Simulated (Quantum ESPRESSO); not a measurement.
## NaMgF3 (Neighborite): zone-centre phonons

Which modes does NaMgF3 (Neighborite) have at the zone centre?

Main program and level: Quantum ESPRESSO 7.5; DFT LDA, scalar-relativistic, plane waves, GBRV ultrasoft pseudopotentials.

The database entry behind the starting cell lists a temperature of 1273 K, so it need not match the best structure at ambient conditions.

## 1. The starting structure

Symmetry: Pm-3m, No. 221, cubic system. The conventional cell has a = 3.876 Å, b = 3.876 Å, c = 3.876 Å, α = 90.00°, β = 90.00°, γ = 90.00°. Nearest to Na lie 12 F at 2.74 Å. Mg has 6 F at 1.94 Å nearest. Nearest to F lie 2 Mg at 1.94 Å and 4 Na at 2.74 Å. Farther neighbours and most contacts between anions are not listed.

## 2. A first look

Before anything dear is run, a loose run with smearing shows whether this is a metal and how far the cell is from rest.

probe.in

```
 &control
    calculation='scf',
    prefix='x',
    outdir='./tmp',
    pseudo_dir='./pseudo',
    tprnfor=.true.,
    tstress=.true.,
    verbosity='high',
 /
 &system
    ibrav=0,
    nat=5,
    ntyp=3,
    ecutwfc=55.0,
    ecutrho=440.0,
    occupations='smearing',
    smearing='gaussian',
    degauss=0.01,
 /
 &electrons
    conv_thr=1.0d-07,
    mixing_beta=0.7,
    electron_maxstep=100,
 /
ATOMIC_SPECIES
 Na     22.9898  Na.upf
 Mg     24.3050  Mg.upf
 F      18.9984  F.upf
CELL_PARAMETERS angstrom
     3.876000000    0.000000000    0.000000000
     0.000000000    3.876000000    0.000000000
     0.000000000    0.000000000    3.876000000
ATOMIC_POSITIONS crystal
 Na     0.000000000   0.000000000   0.000000000
 Mg     0.500000000   0.500000000   0.500000000
 F      0.500000000   0.500000000   0.000000000
 F      0.000000000   0.500000000   0.500000000
 F      0.500000000   0.000000000   0.500000000
K_POINTS automatic
 6 6 6 0 0 0
```

Started as:

```
$ OMP_NUM_THREADS=1 mpirun -n 4 pw.x -nk 4 -in probe.in > probe.out
```

Output:

```text
[banners, grids, parts of the stress and lines that vanish by symmetry left out]
Program PWSCF v.7.5
     Message from routine setup:
     using ibrav=0 with symmetry is DISCOURAGED, use correct ibrav instead
[...]
kinetic-energy cutoff     =      55.0000  Ry
     charge density cutoff     =     440.0000  Ry
     scf convergence threshold =      1.0E-07
[...]
Exchange-correlation=  SLA  PZ   NOGX NOGC
                           (   1   1   0   0   0   0   0)
[...]
48 Sym. Ops., with inversion, found
[...]
(     0          1          0      )
                  (     0          0          1      )
[...]
(  0.0000000  1.0000000  0.0000000 )
                  (  0.0000000  0.0000000  1.0000000 )
[...]
(     0         -1          0      )
                  (     0          0          1      )
[...]
( -1.0000000  0.0000000  0.0000000 )
                  (  0.0000000  1.0000000  0.0000000 )
[...]
number of k points=    20  Gaussian smearing, width (Ry)=  0.0100
[...]
End of self-consistent calculation
[...]
the Fermi energy is     4.0793 ev
!    total energy              =    -366.57425154 Ry
[...]
convergence has been achieved in   7 iterations
[...]
atom    1 type  1   force =     0.00000000    0.00000000    0.00000000
     atom    2 type  2   force =     0.00000000    0.00000000    0.00000000
     atom    3 type  3   force =     0.00000000    0.00000000    0.00000000
     atom    4 type  3   force =     0.00000000    0.00000000    0.00000000
     atom    5 type  3   force =     0.00000000    0.00000000    0.00000000
[...]
Total force =     0.000000     Total SCF correction =     0.000000
[...]
total   stress  (Ry/bohr**3)                   (kbar)     P=      -26.59
[...]
XML data file, charge density, pseudopotentials, collected wavefunctions

   JOB DONE.
```

Wall time 6.5 s (4 MPI ranks of Intel Xeon Platinum 8375C at 2.90GHz (Ice Lake), shared host).

This step gave:

| Property | Result |
| --- | --- |
| volume per atom | 11.65 Å³ |
| pressure | -2.659 GPa |
| gap on the k-mesh | 5.869 eV |

A gap of 5.9 eV opens on this mesh, so the crystal is taken as an insulator; the start stands at -2.7 GPa.

## 3. Relaxation

The relaxation runs at a cutoff a fifth above that of the response, since stress converges more slowly with the basis than frequencies do. Forces and stress are brought to rest with tight thresholds.

relax.in

```
 &control
    calculation='vc-relax',
    prefix='x',
    outdir='./tmp',
    pseudo_dir='./pseudo',
    tprnfor=.true.,
    tstress=.true.,
    forc_conv_thr=2.0d-05,
    etot_conv_thr=1.0d-07,
    nstep=40,
 /
 &system
    ibrav=0,
    nat=5,
    ntyp=3,
    ecutwfc=66,
    ecutrho=528.0,
    occupations='fixed',
    nbnd=22,
 /
 &electrons
    conv_thr=1.0d-11,
    mixing_beta=0.7,
    electron_maxstep=100,
 /
 &ions
 /
 &cell
    press_conv_thr=0.2,
 /
ATOMIC_SPECIES
 Na     22.9898  Na.upf
 Mg     24.3050  Mg.upf
 F      18.9984  F.upf
CELL_PARAMETERS angstrom
     3.876000000    0.000000000    0.000000000
     0.000000000    3.876000000    0.000000000
     0.000000000    0.000000000    3.876000000
ATOMIC_POSITIONS crystal
 Na     0.000000000   0.000000000   0.000000000
 Mg     0.500000000   0.500000000   0.500000000
 F      0.500000000   0.500000000   0.000000000
 F      0.000000000   0.500000000   0.500000000
 F      0.500000000   0.000000000   0.500000000
K_POINTS automatic
 6 6 6 0 0 0
```

Started as:

```
$ OMP_NUM_THREADS=1 mpirun -n 4 pw.x -nk 4 -in relax.in > relax.out
```

Output:

```text
[banners, grids, parts of the stress and lines that vanish by symmetry left out]
[banner, memory and clock lines left out]
Program PWSCF v.7.5

[...]
kinetic-energy cutoff     =      66.0000  Ry
     charge density cutoff     =     528.0000  Ry
     scf convergence threshold =      1.0E-11
[...]
energy convergence thresh.=      1.0E-07
     force convergence thresh. =      2.0E-05
     press convergence thresh. =      2.0E-01
     Exchange-correlation=  SLA  PZ   NOGX NOGC
                           (   1   1   0   0   0   0   0)
[...]
48 Sym. Ops., with inversion, found
[...]
number of k points=    20
[...]
End of self-consistent calculation
[...]
highest occupied, lowest unoccupied level (ev):     1.3973    7.2669
!    total energy              =    -366.57440658 Ry
[...]
convergence has been achieved in  10 iterations
[...]
atom    1 type  1   force =     0.00000000    0.00000000    0.00000000
     atom    2 type  2   force =     0.00000000    0.00000000    0.00000000
     atom    3 type  3   force =     0.00000000    0.00000000    0.00000000
     atom    4 type  3   force =     0.00000000    0.00000000    0.00000000
     atom    5 type  3   force =     0.00000000    0.00000000    0.00000000
     Total force =     0.000000     Total SCF correction =     0.000000
[...]
total   stress  (Ry/bohr**3)                   (kbar)     P=      -26.63
[...]
number of bfgs steps    =   0
[...]
CELL_PARAMETERS (angstrom)
[...]
ATOMIC_POSITIONS (crystal)
Na               0.0000000000        0.0000000000        0.0000000000
Mg               0.5000000000        0.5000000000        0.5000000000
F                0.5000000000        0.5000000000        0.0000000000
F                0.0000000000        0.5000000000        0.5000000000
[...]
New effective cutoffs (rho, wfc):  532.42   66.56
[...]
End of self-consistent calculation
[...]
highest occupied, lowest unoccupied level (ev):     1.5168    7.4500
!    total energy              =    -366.57517814 Ry
[...]
convergence has been achieved in   6 iterations
[...]
atom    1 type  1   force =     0.00000000    0.00000000    0.00000000
     atom    2 type  2   force =     0.00000000    0.00000000    0.00000000
     atom    3 type  3   force =     0.00000000    0.00000000    0.00000000
     atom    4 type  3   force =     0.00000000    0.00000000    0.00000000
     atom    5 type  3   force =     0.00000000    0.00000000    0.00000000
     Total force =     0.000000     Total SCF correction =     0.000000
[...]
total   stress  (Ry/bohr**3)                   (kbar)     P=      -16.30
[...]
number of bfgs steps    =   1
[...]
CELL_PARAMETERS (angstrom)
[...]
ATOMIC_POSITIONS (crystal)
[...]
New effective cutoffs (rho, wfc):  539.76   67.48
[...]
End of self-consistent calculation
[...]
highest occupied, lowest unoccupied level (ev):     1.7010    7.7316
!    total energy              =    -366.57560294 Ry
[...]
convergence has been achieved in   9 iterations
[...]
atom    1 type  1   force =     0.00000000    0.00000000    0.00000000
     atom    2 type  2   force =     0.00000000    0.00000000    0.00000000
     atom    3 type  3   force =     0.00000000    0.00000000    0.00000000
     atom    4 type  3   force =     0.00000000    0.00000000    0.00000000
[...]
Total force =     0.000000     Total SCF correction =     0.000000
[...]
total   stress  (Ry/bohr**3)                   (kbar)     P=        0.51
[...]
number of bfgs steps    =   2
[...]
CELL_PARAMETERS (angstrom)
[...]
ATOMIC_POSITIONS (crystal)
[...]
New effective cutoffs (rho, wfc):  539.53   67.45
[...]
End of self-consistent calculation
[...]
highest occupied, lowest unoccupied level (ev):     1.6953    7.7230
!    total energy              =    -366.57560334 Ry
[...]
convergence has been achieved in   6 iterations
[...]
Total force =     0.000000     Total SCF correction =     0.000000
[...]
total   stress  (Ry/bohr**3)                   (kbar)     P=       -0.02
[...]
number of bfgs steps    =   3
[...]
small trust_radius: resetting bfgs history
[...]
CELL_PARAMETERS (angstrom)
[...]
ATOMIC_POSITIONS (crystal)
[...]
New effective cutoffs (rho, wfc):  539.54   67.45
[...]
End of self-consistent calculation
[...]
highest occupied, lowest unoccupied level (ev):     1.6954    7.7231
!    total energy              =    -366.57560334 Ry
[...]
convergence has been achieved in   4 iterations
[...]
atom    3 type  3   force =     0.00000000    0.00000000    0.00000000
     atom    4 type  3   force =     0.00000000    0.00000000    0.00000000
     atom    5 type  3   force =     0.00000000    0.00000000    0.00000000
     Total force =     0.000000     Total SCF correction =     0.000000
[...]
total   stress  (Ry/bohr**3)                   (kbar)     P=       -0.01
[...]
bfgs converged in   5 scf cycles and   4 bfgs steps
[...]
End of BFGS Geometry Optimization
     Final enthalpy           =    -366.5756033429 Ry
     File ./tmp/x.bfgs deleted, as requested
[...]
CELL_PARAMETERS (angstrom)
[...]
ATOMIC_POSITIONS (crystal)
[...]
F                0.0000000000        0.5000000000        0.5000000000
F                0.5000000000        0.0000000000        0.5000000000
[...]
Final scf calculation at the relaxed structure.
[...]
kinetic-energy cutoff     =      66.0000  Ry
     charge density cutoff     =     528.0000  Ry
     scf convergence threshold =      1.0E-13
[...]
press convergence thresh. =      2.0E-01
     Exchange-correlation=  SLA  PZ   NOGX NOGC
                           (   1   1   0   0   0   0   0)
[...]
48 Sym. Ops., with inversion, found
[...]
number of k points=    20
[...]
c_bands:  1 eigenvalues not converged
[...]
End of self-consistent calculation
[...]
highest occupied, lowest unoccupied level (ev):     1.6954    7.7231
!    total energy              =    -366.57556661 Ry
[...]
convergence has been achieved in  12 iterations
[...]
atom    1 type  1   force =     0.00000000    0.00000000    0.00000000
     atom    2 type  2   force =     0.00000000    0.00000000    0.00000000
     atom    3 type  3   force =     0.00000000    0.00000000    0.00000000
     atom    4 type  3   force =     0.00000000    0.00000000    0.00000000
     atom    5 type  3   force =     0.00000000    0.00000000    0.00000000
     Total force =     0.000000     Total SCF correction =     0.000000
[...]
total   stress  (Ry/bohr**3)                   (kbar)     P=        0.06
[...]
XML data file, charge density, pseudopotentials, collected wavefunctions
```

Wall time 41 s (4 MPI ranks).

The steps of the relaxation:

```csv
step,energy less that of the first step (eV),largest force (eV/Å),pressure (GPa),volume (Å³)
1,0.0000,0.0000,-2.66,58.23
2,-0.0105,0.0000,-1.63,57.44
3,-0.0163,0.0000,0.05,56.28
4,-0.0163,0.0000,0.00,56.31
5,-0.0163,0.0000,0.00,56.31
6,-0.0158,0.0000,0.01,56.31
```

| conventional cell, symmetrised | before | after | change |
| --- | --- | --- | --- |
| a (Å) | 3.876 | 3.833 | -1.1 % |
| b (Å) | 3.876 | 3.833 | -1.1 % |
| c (Å) | 3.876 | 3.833 | -1.1 % |
| volume (Å³/atom) | 11.65 | 11.26 | -3.3 % |

The last row of the table of steps is pw.x's closing run on a basis chosen anew for the final cell, so its energy can jump.

Numbers from this step:

```yaml
volume_per_atom: 11.26 Å³
pressure: 0.006000 GPa
gap_on_the_k_mesh: 6.028 eV
```

The volume changes by -3.3 % from the cell with which this run began.

## 4. Self-consistent run for the response

Perturbation theory inherits every error of the wavefunctions, so the threshold is set near the limit of the arithmetic. With a gap, occupations are fixed, which also allows the response to an electric field.

scf.in

```
 &control
    calculation='scf',
    prefix='x',
    outdir='./tmp',
    pseudo_dir='./pseudo',
    tprnfor=.true.,
    tstress=.true.,
 /
 &system
    ibrav=0,
    nat=5,
    ntyp=3,
    ecutwfc=55.0,
    ecutrho=440.0,
    occupations='fixed',
    nbnd=22,
 /
 &electrons
    conv_thr=1.0d-12,
    mixing_beta=0.7,
    electron_maxstep=100,
 /
ATOMIC_SPECIES
 Na     22.9898  Na.upf
 Mg     24.3050  Mg.upf
 F      18.9984  F.upf
CELL_PARAMETERS angstrom
     3.832928111    0.000000000    0.000000000
     0.000000000    3.832928111    0.000000000
     0.000000000    0.000000000    3.832928111
ATOMIC_POSITIONS crystal
 Na     0.000000000   0.000000000   0.000000000
 Mg     0.500000000   0.500000000   0.500000000
 F      0.500000000   0.500000000   0.000000000
 F      0.000000000   0.500000000   0.500000000
 F      0.500000000   0.000000000   0.500000000
K_POINTS automatic
 8 8 8 0 0 0
```

Started as:

```
$ OMP_NUM_THREADS=1 mpirun -n 4 pw.x -nk 4 -in scf.in > scf.out
```

Output:

```text
[banners, grids, parts of the stress and lines that vanish by symmetry left out]
[banner, memory and clock lines left out]
Program PWSCF v.7.5

[...]
kinetic-energy cutoff     =      55.0000  Ry
     charge density cutoff     =     440.0000  Ry
     scf convergence threshold =      1.0E-12
[...]
Exchange-correlation=  SLA  PZ   NOGX NOGC
                           (   1   1   0   0   0   0   0)
[...]
48 Sym. Ops., with inversion, found
[...]
number of k points=    35
[...]
End of self-consistent calculation
[...]
highest occupied, lowest unoccupied level (ev):     1.6954    7.7231
!    total energy              =    -366.57540351 Ry
[...]
convergence has been achieved in  11 iterations
[...]
atom    1 type  1   force =     0.00000000    0.00000000    0.00000000
     atom    2 type  2   force =     0.00000000    0.00000000    0.00000000
     atom    3 type  3   force =     0.00000000    0.00000000    0.00000000
     atom    4 type  3   force =     0.00000000    0.00000000    0.00000000
     atom    5 type  3   force =     0.00000000    0.00000000    0.00000000
     Total force =     0.000000     Total SCF correction =     0.000000
[...]
total   stress  (Ry/bohr**3)                   (kbar)     P=        0.23
[...]
XML data file, charge density, pseudopotentials, collected wavefunctions
```

The job ended after 9.8 s (4 MPI ranks; 39 s of CPU time).

Read from the output:

| Property | Result |
| --- | --- |
| pressure | 0.02300 GPa |

The cell stands at 0.023 GPa, close enough for phonons.

(Part 1 of 4 ends here.)

[Host names and launcher messages were left out of these logs when they were recorded.]

[Logs are printed without paths, hosts, clocks, repeated set-up lines and the standing remarks that a program may print on its own settings, such as how far it seeks lower states.]

[Hosts, paths, dates, database ids (printed as entryN), source tags and the programs' standing remarks are cut or masked in the printed files.]
